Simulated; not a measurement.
Records of electronic-structure calculations.

```cif
data_cuau14
_symmetry_space_group_name_H-M 'P 1'
_symmetry_Int_Tables_number 1
_cell_length_a 12.2400
_cell_length_b 2.8850
_cell_length_c 23.0700
_cell_angle_alpha 90.000
_cell_angle_beta 90.000
_cell_angle_gamma 90.000
_cell_volume 814.66
loop_
_atom_site_label
_atom_site_type_symbol
_atom_site_fract_x
_atom_site_fract_y
_atom_site_fract_z
_atom_site_occupancy
Au1 Au 0.00000 0.00000 0.36844 1
Au2 Au 0.33333 0.00000 0.36844 1
Au3 Au 0.66667 0.00000 0.36844 1
Au4 Au 0.16667 0.50000 0.43097 1
Au5 Au 0.50000 0.50000 0.43097 1
Au6 Au 0.83333 0.50000 0.43097 1
Au7 Au 0.99755 0.00000 0.49782 1
Au8 Au 0.33578 0.00000 0.49782 1
Au9 Au 0.66667 0.00000 0.49743 1
Au10 Au 0.16667 0.50000 0.56490 1
Au11 Au 0.50495 0.50000 0.57063 1
Au12 Au 0.82839 0.50000 0.57063 1
Au13 Au 0.00017 0.00000 0.62500 1
Au14 Au 0.33316 0.00000 0.62500 1
Cu15 Cu 0.66667 0.00000 0.61180 1
_calc_subject 'Simulated STM of Au(110)-(1x3)-Cu surface alloy'
_calc_method 'plane-wave DFT, PBE, built-in PAW; Tersoff-Hamann images (and 1 further level or step)'
_calc_program 'unnamed code'
_calc_settings_of_one_run 'cutoff 420 eV, 6×20×1 k-mesh, Fermi-Dirac occupations, smearing width 0.05 eV, surface Au(110)-(1x3)-Cu surface alloy, biases (-0.2, -0.7, -1.5, 0.2, 0.7, 1.5) V, heights (3.5) Å, PAW set soft 2'
_calc_cost '4 runs, 21 min in all on 4 threads of Arm Neoverse V2, shared host (the runs of this entry)'
_calc_notes 'The program’s warnings: xc potential rough in thin density. The in-plane cell was held at the value typed in, not relaxed. Spin-orbit coupling is left out, which matters for the bands of elements this heavy.'
_calc_work_function '4.80 eV'
_calc_filled_states_sample_bias_minus_0p2_v_setpoint_the_mean_density_at_3p5_a 'corrugation 0.49 Å, highest over Au'
_calc_filled_states_sample_bias_minus_0p7_v_setpoint_the_mean_density_at_3p5_a 'corrugation 0.44 Å, highest over Au'
_calc_filled_states_sample_bias_minus_1p5_v_setpoint_the_mean_density_at_3p5_a 'corrugation 0.45 Å, highest over Au'
_calc_empty_states_sample_bias_plus_0p2_v_setpoint_the_mean_density_at_3p5_a 'corrugation 0.51 Å, highest over Au'
_calc_empty_states_sample_bias_plus_0p7_v_setpoint_the_mean_density_at_3p5_a 'corrugation 0.57 Å, highest over Au'
_calc_empty_states_sample_bias_plus_1p5_v_setpoint_the_mean_density_at_3p5_a 'corrugation 0.52 Å, highest over Au'
```

[Logs are printed without paths, hosts, clocks, repeated set-up lines and the standing remarks that a program may print on its own settings, such as how far it seeks lower states.]

[Hosts, paths, dates, database ids (printed as entryN), source tags and the programs' standing remarks are cut or masked in the printed files.]
